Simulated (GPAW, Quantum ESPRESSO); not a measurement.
# Core-hole calculation of the B K edge in MgB2 (P6/mmm), part 4 of 5

Do two independent programs agree on the B K edge of MgB2 (P6/mmm)? The same cell and functional are run with XSpectra and with GPAW.

Quantum ESPRESSO 7.5 and GPAW 26.7.0; core-hole supercells, plane-wave PAW PBE.

So far. Step 8 (Spectrum with XCH, B atom 2 (Quantum ESPRESSO)): The total-energy difference is 192.03 eV. One term is added: -5.59 eV, since the hole is spin-paired here and a spin-polarised one costs that much less in the free atom (computed apart). The photon energy is then 186.44 eV. The functional leaves an error of a few eV in such absolute values.

### Step 11. Spectrum without a core hole, B atom 2 (GPAW)

Level of this step: X-ray absorption from dipole matrix elements to empty bands, plane-wave PAW PBE (GPAW).

This cheap baseline ignores the attraction of the hole: it shows the absorber's empty states as they are in the ground state. The data set with a hole of occupation 0 only carries the core orbital.

Input file xas.py:

```python
import numpy as np
from ase import Atoms
from ase.parallel import parprint, paropen
from gpaw import GPAW, PW, FermiDirac, Mixer, MixerDif, setup_paths
from gpaw.test import gen
setup_paths.insert(0, '.')
gen('B', name='nch1s', xcname='PBE', corehole=(1, 0, 0), write_xml=True)
from gpaw.mpi import world
world.barrier()

atoms = Atoms('MgB2',
    cell=[[3.085, 0, 0],
     [-1.5425, 2.67168837, 0],
     [0, 0, 3.523]],
    scaled_positions=[[0, 0, 0],
     [0.66666667, 0.33333333, 0.5],
     [0.33333333, 0.66666667, 0.5]],
    pbc=True)
atoms.calc = calc = GPAW(legacy_gpaw=True, mode=PW(500, force_complex_dtype=True), xc='PBE', setups={1: 'nch1s'},
    kpts={'size': (13, 13, 10), 'gamma': True}, occupations=FermiDirac(0.1),
    charge=0, mixer=Mixer(0.1, 5, 50), maxiter=150,
    convergence={'density': 0.0001, 'eigenstates': 1e-6}, txt='scf.txt')
energy = atoms.get_potential_energy() + calc.get_reference_energy()
ef = calc.get_fermi_level()
out = dict(energy=energy, fermi=ef, forces=atoms.get_forces().tolist())
parprint(f'all-electron energy {energy:.4f} eV, Fermi level {ef:.4f} eV')
ev = np.array([[calc.get_eigenvalues(k, s) for k in range(len(calc.get_ibz_k_points()))] for s in range(calc.get_number_of_spins())])
out['homo'], out['lumo'], out['counts'] = ev[ev < ef].max(), ev[ev > ef].min(), sorted(set((ev < ef).sum((0, 2)).tolist()))
out['filled'] = (ev[:, 0] < ef).sum(1).tolist()

from ase.units import Ha
from gpaw.xas import dipole_matrix_elements
nb = int(calc.get_number_of_electrons() / 2) + 21
top = nb
nscf = calc.fixed_density(kpts={'size': (11, 11, 9), 'gamma': True},
    convergence={'eigenstates': 1.0}, txt='nscf.txt')
nscf.diagonalize_full_hamiltonian(nbands=nb)
cell = atoms.cell.array
ops = [cell.T @ U.T @ np.linalg.inv(cell.T) for U in nscf.wfs.kd.symmetry.op_scc]
E = np.arange(-25, 34, 0.1)
fwhm = np.interp(E, [4, 25], [0.9, 3.5])
Y, X, zero, highest = 0, 0, 1e9, 1e9
for spin in range(nscf.get_number_of_spins()):
    wfs = nscf.wfs
    mine = wfs.bd.get_slice()  # this rank's bands
    A = dipole_matrix_elements(wfs.setups[1])
    eps = np.zeros((wfs.kd.nibzkpts, nb))
    d = np.zeros((3, A.shape[1], wfs.kd.nibzkpts, nb), complex)
    for kpt in wfs.kpt_u:
        if kpt.s == spin and 1 in kpt.P_ani:
            eps[kpt.k, mine] = kpt.eps_n * Ha
            d[:, :, kpt.k, mine] = (kpt.weight * wfs.nspins / 2) ** 0.5 * np.inner(A, kpt.P_ani[1])
    world.sum(eps)
    world.sum(d)
    T = np.einsum('amkn,bmkn->abkn', d, d.conj()).real
    T = sum(np.einsum('ai,ijkn,bj->abkn', R, T, R) for R in ops) / len(ops)
    empty = eps > ef
    zero, highest = min(zero, eps[empty].min()), min(highest, eps[:, top - 1].min())
    lines = [(eps, T, empty)] if spin == 0 else lines + [(eps, T, empty)]
for eps, T, empty in lines:
    f = np.einsum('aakn->akn', T).reshape(3, -1)
    x = eps.ravel() - zero
    w = np.interp(x, E, fwhm) / 2.35482
    g = np.exp(-0.5 * ((E[:, None] - x) / w) ** 2) / (w * (2 * np.pi) ** 0.5)
    Y = Y + (f * empty.ravel()) @ g.T
    X = X + (f * ~empty.ravel()) @ g.T
out.update(E=E.round(2).tolist(), xas=Y.tolist(), xes=X.tolist(), zero=zero, valid=highest - zero, nk=len(eps), nb=nb)
for i in range(0, len(E), 10):
    parprint(f'{E[i]:7.2f}', *(f'{v:10.3e}' for v in Y[:, i]))
import json
with paropen('out.json', 'w') as f:
    json.dump(out, f)
```

The run is started by

```
$ OMP_NUM_THREADS=1 mpirun -n 4 gpaw python xas.py
```

Numbers of over 12 decimals in the logs are rounded to 6 here.

Log:

```text
Input parameters:
  convergence: {density: 0.0001,
                eigenstates: 1e-06}
  kpts: {gamma: True,
         size: (13, 13, 10)}
  maxiter: 150
  mixer: {backend: pulay,
          beta: 0.1,
          method: separate,
          nmaxold: 5,
          weight: 50}
  mode: {ecut: 500.0,
         force_complex_dtype: True,
         name: pw}
  occupations: {fixmagmom: False,
                name: fermi-dirac,
[...]
*p    :     0.867474
*d    :     0.000000
--------------------------------

Diagonalizing with gridspacing h=0.050

state   all-electron     PAW
-------------------------------
2s:      -0.347030    -0.347449
2p:      -0.132526    -0.132867
*d:                    0.040435
*f:                    0.071313
-------------------------------
all-electron energy -6804.0201 eV, Fermi level 7.1668 eV
[...]
32.00  3.160e-04  3.160e-04  2.552e-04
  33.00  2.649e-04  2.649e-04  2.622e-04
[key lines of the parts left out:]
Converged after 11 iterations.
Dipole moment: (-0.000000, 0.000000, -0.000000) |e|*Ang
Free energy:    -15.407741
Fermi level: 7.16685
```

The B K spectrum, B atom 2, no core hole (energy from the lowest empty level; intensity scaled to a mean of 1 over the first 20 eV; polarised curves are means over the symmetry-equivalent atoms):

| E (eV) | isotropic | ε ⊥ c | ε ∥ c |
| --- | --- | --- | --- |
| -2.0 | 0.00 | 0.00 | 0.00 |
| -1.0 | 0.00 | 0.01 | 0.00 |
| 0.0 | 0.39 | 0.39 | 0.39 |
| 1.0 | 0.35 | 0.12 | 0.80 |
| 2.0 | 0.32 | 0.04 | 0.90 |
| 3.0 | 0.36 | 0.06 | 0.97 |
| 4.0 | 0.36 | 0.11 | 0.86 |
| 5.0 | 0.49 | 0.26 | 0.95 |
| 6.0 | 0.83 | 0.79 | 0.91 |
| 7.0 | 1.03 | 1.00 | 1.10 |
| 8.0 | 1.05 | 0.95 | 1.24 |
| 9.0 | 0.98 | 0.90 | 1.16 |
| 10.0 | 1.07 | 0.93 | 1.34 |
| 11.0 | 1.14 | 1.04 | 1.34 |
| 12.0 | 1.18 | 1.02 | 1.49 |
| 13.0 | 1.30 | 1.24 | 1.43 |
| 14.0 | 1.29 | 1.42 | 1.03 |
| 15.0 | 1.41 | 1.71 | 0.81 |
| 16.0 | 1.67 | 2.06 | 0.88 |
| 17.0 | 1.78 | 2.28 | 0.79 |
| 18.0 | 1.54 | 2.00 | 0.62 |
| 19.0 | 1.11 | 1.34 | 0.65 |
| 20.0 | 0.86 | 0.85 | 0.87 |
| 21.0 | 0.86 | 0.70 | 1.18 |
| 22.0 | 0.93 | 0.70 | 1.38 |
| 23.0 | 0.89 | 0.67 | 1.32 |
| 24.0 | 0.74 | 0.60 | 1.02 |
| 25.0 | 0.57 | 0.52 | 0.67 |
| 26.0 | 0.45 | 0.46 | 0.43 |
| 27.0 | 0.43 | 0.47 | 0.35 |
| 28.0 | 0.48 | 0.53 | 0.37 |
| 29.0 | 0.56 | 0.63 | 0.41 |
| 30.0 | 0.61 | 0.70 | 0.43 |

Main maxima below 24 eV (height): 0.4 eV (0.53), 3.4 eV (0.40), 8.2 eV (1.05), 16.9 eV (1.79) and 22.2 eV (0.93). 

The same matrix elements for filled bands give the B K emission of B atom 2 (ground-state approximation; energy from the lowest empty level, largest value 1):

| E (eV) | emission |
| --- | --- |
| -24.00 | 0.00 |
| -23.25 | 0.00 |
| -22.50 | 0.00 |
| -21.75 | 0.00 |
| -21.00 | 0.00 |
| -20.25 | 0.00 |
| -19.50 | 0.00 |
| -18.75 | 0.00 |
| -18.00 | 0.00 |
| -17.25 | 0.00 |
| -16.50 | 0.00 |
| -15.75 | 0.00 |
| -15.00 | 0.00 |
| -14.25 | 0.00 |
| -13.50 | 0.00 |
| -12.75 | 0.00 |
| -12.00 | 0.00 |
| -11.25 | 0.02 |
| -10.50 | 0.04 |
| -9.75 | 0.06 |
| -9.00 | 0.08 |
| -8.25 | 0.09 |
| -7.50 | 0.13 |
| -6.75 | 0.23 |
| -6.00 | 0.26 |
| -5.25 | 0.37 |
| -4.50 | 0.43 |
| -3.75 | 0.61 |
| -3.00 | 0.72 |
| -2.25 | 1.00 |
| -1.50 | 0.91 |
| -0.75 | 0.68 |
| 0.00 | 0.33 |
| 0.75 | 0.01 |
| 1.50 | 0.00 |
| 2.25 | 0.00 |
| 3.00 | 0.00 |

Emission maxima: -2.2 eV (1.00).

### Step 12. Reference energy of the supercell (GPAW)

Total energies of two programs can't be mixed, so the cell and mesh of GPAW's hole run get a reference energy of their own.

Input file scf.py:

```python
import numpy as np
from ase import Atoms
from ase.parallel import parprint, paropen
from gpaw import GPAW, PW, FermiDirac, Mixer, MixerDif, setup_paths
from gpaw.test import gen
setup_paths.insert(0, '.')
gen('B', name='nch1s', xcname='PBE', corehole=(1, 0, 0), write_xml=True)
from gpaw.mpi import world
world.barrier()

atoms = Atoms('Mg9B18',
    cell=[[-4.6275, 2.67168837, -3.523],
     [-4.6275, -2.67168837, 3.523],
     [0, 5.34337674, 3.523]],
    scaled_positions=[[0, 0, 0],
     [0.33333333, 0.33333333, 0],
     [0.33333333, 0, 0.33333333],
     [0.66666667, 0.66666667, 0],
     [0, 0.66666667, 0.33333333],
     [0.66666667, 0.33333333, 0.33333333],
     [0, 0.33333333, 0.66666667],
     [0.66666667, 0, 0.66666667],
     [0.33333333, 0.66666667, 0.66666667],
     [0.72222222, 0.94444444, 0.27777778],
     [0.05555556, 0.27777778, 0.27777778],
     [0.05555556, 0.94444444, 0.61111111],
     [0.38888889, 0.61111111, 0.27777778],
     [0.72222222, 0.61111111, 0.61111111],
     [0.38888889, 0.27777778, 0.61111111],
     [0.72222222, 0.27777778, 0.94444444],
     [0.38888889, 0.94444444, 0.94444444],
     [0.05555556, 0.61111111, 0.94444444],
     [0.94444444, 0.05555556, 0.38888889],
     [0.27777778, 0.38888889, 0.38888889],
     [0.27777778, 0.05555556, 0.72222222],
     [0.61111111, 0.72222222, 0.38888889],
     [0.94444444, 0.72222222, 0.72222222],
     [0.61111111, 0.38888889, 0.72222222],
     [0.94444444, 0.38888889, 0.05555556],
     [0.61111111, 0.05555556, 0.05555556],
     [0.27777778, 0.72222222, 0.05555556]],
    pbc=True)
atoms.calc = calc = GPAW(legacy_gpaw=True, mode=PW(500, force_complex_dtype=True), xc='PBE', setups={9: 'nch1s'},
    kpts={'size': (4, 4, 4), 'gamma': True}, occupations=FermiDirac(0.1),
    charge=0, mixer=Mixer(0.1, 5, 50), maxiter=150,
    convergence={'density': 0.0001, 'eigenstates': 1e-6}, txt='scf.txt')
energy = atoms.get_potential_energy() + calc.get_reference_energy()
ef = calc.get_fermi_level()
out = dict(energy=energy, fermi=ef, forces=atoms.get_forces().tolist())
parprint(f'all-electron energy {energy:.4f} eV, Fermi level {ef:.4f} eV')
ev = np.array([[calc.get_eigenvalues(k, s) for k in range(len(calc.get_ibz_k_points()))] for s in range(calc.get_number_of_spins())])
out['homo'], out['lumo'], out['counts'] = ev[ev < ef].max(), ev[ev > ef].min(), sorted(set((ev < ef).sum((0, 2)).tolist()))
out['filled'] = (ev[:, 0] < ef).sum(1).tolist()
import json
with paropen('out.json', 'w') as f:
    json.dump(out, f)
```

The run is started by

```
$ OMP_NUM_THREADS=1 mpirun -n 4 gpaw python scf.py
```

Log:

```text
Input parameters:
  convergence: {density: 0.0001,
                eigenstates: 1e-06}
  kpts: {gamma: True,
         size: (4, 4, 4)}
  maxiter: 150
  mixer: {backend: pulay,
          beta: 0.1,
          method: separate,
          nmaxold: 5,
          weight: 50}
  mode: {ecut: 500.0,
         force_complex_dtype: True,
         name: pw}
  occupations: {fixmagmom: False,
                name: fermi-dirac,
[...]
--------------------------------
2s(2) :    -0.347030     1.005232
*s    :     0.652970
2p(1) :    -0.132526     0.982729
*p    :     0.867474
*d    :     0.000000
--------------------------------

Diagonalizing with gridspacing h=0.050

state   all-electron     PAW
-------------------------------
2s:      -0.347030    -0.347449
2p:      -0.132526    -0.132867
*d:                    0.040435
*f:                    0.071313
-------------------------------
all-electron energy -61236.1046 eV, Fermi level 7.1288 eV
[key lines of the parts left out:]
Converged after 13 iterations.
Dipole moment: (0.000000, 0.000000, -0.000000) |e|*Ang
Free energy:   -138.597487
Fermi level: 7.12878
```

Reference energy: -61236.105 eV with the cores included.

(Continued in part 5 of 5.)

[Banner, clock and machine lines of the logs are left out without a mark of their own.]

[Logs are printed without paths, hosts, clocks, repeated set-up lines and the standing remarks that a program may print on its own settings, such as how far it seeks lower states.]

[Hosts, paths, dates, database ids (printed as entryN), source tags and the programs' standing remarks are cut or masked in the printed files.]

[Lists of maxima count a maximum above −3 eV only where it reaches 4 % of the highest in the window and stands out from its surroundings by 2 % of it (1.5 % where it reaches 55 %); shoulders and weaker maxima are passed over, and of the rest the first, up to two pre-edge ones and the few strongest are named.]
